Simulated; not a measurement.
Records of electronic-structure calculations. Some values are withheld and marked by numbers in brackets.

```
The 3-layer 1T-SnS2 (AA) under a gate
1.0
     3.66788    0.00000    0.00000
    -1.83394    3.17648    0.00000
     0.00000    0.00000   55.99404
S Sn
6 3
Direct
  0.66667 0.33333 0.36968
  0.33333 0.66667 0.42259
  0.66667 0.33333 0.47358
  0.33333 0.66667 0.52642
  0.66667 0.33333 0.57741
  0.33333 0.66667 0.63032
  0.00000 0.00000 0.39616
  0.00000 0.00000 0.50000
  0.00000 0.00000 0.60384
# method: plane-wave DFT, PBE-D3(BJ), built-in PAW (and 1 further level or step)
# program: unnamed code
# settings of one run: cutoff 420 eV, 48×48×1 k-mesh, Fermi-Dirac occupations, smearing width 0.02585 eV, 3 layers, stack 3-layer 1T-SnS2 (AA), gates one, above, added electrons 0, PAW set soft 2, distance from the layer to a gate 5 Å
# cost: 12 runs, 2.1 h in all on 4 threads of Arm Neoverse N1, shared host (the runs of this entry)
# notes: The program’s warnings: xc potential rough in thin density. Spin-orbit coupling is left out, which matters for the bands of elements this heavy.
# gap with uncharged gates: 1.46 eV
# gate voltage at 10×10¹³ holes per cm²: [1]
# gate voltage at 10×10¹³ electrons per cm²: +8.04 V
# total capacitance near 8×10¹³ holes per cm²: 2.10 µF/cm²
```

**Question.** What are the withheld values?

[1] gate voltage at 10×10¹³ holes per cm² (1T-SnS2 3 layers, AA): -8.38 V. Putting 10×10¹³ holes per cm² on the layer takes -8.38 V on the gate; how far the Fermi level moves against the bands is taken for single layers without spin and with an even electron count alone.

[Logs are printed without paths, hosts, clocks, repeated set-up lines and the standing remarks that a program may print on its own settings, such as how far it seeks lower states.]

[Hosts, paths, dates, database ids (printed as entryN), source tags and the programs' standing remarks are cut or masked in the printed files.]

[Maps of the electrostatic potential energy from the program leave out the sawtooth potential of an applied field or a dipole correction, so their vacuum need not be flat; planar profiles and work functions include it.]
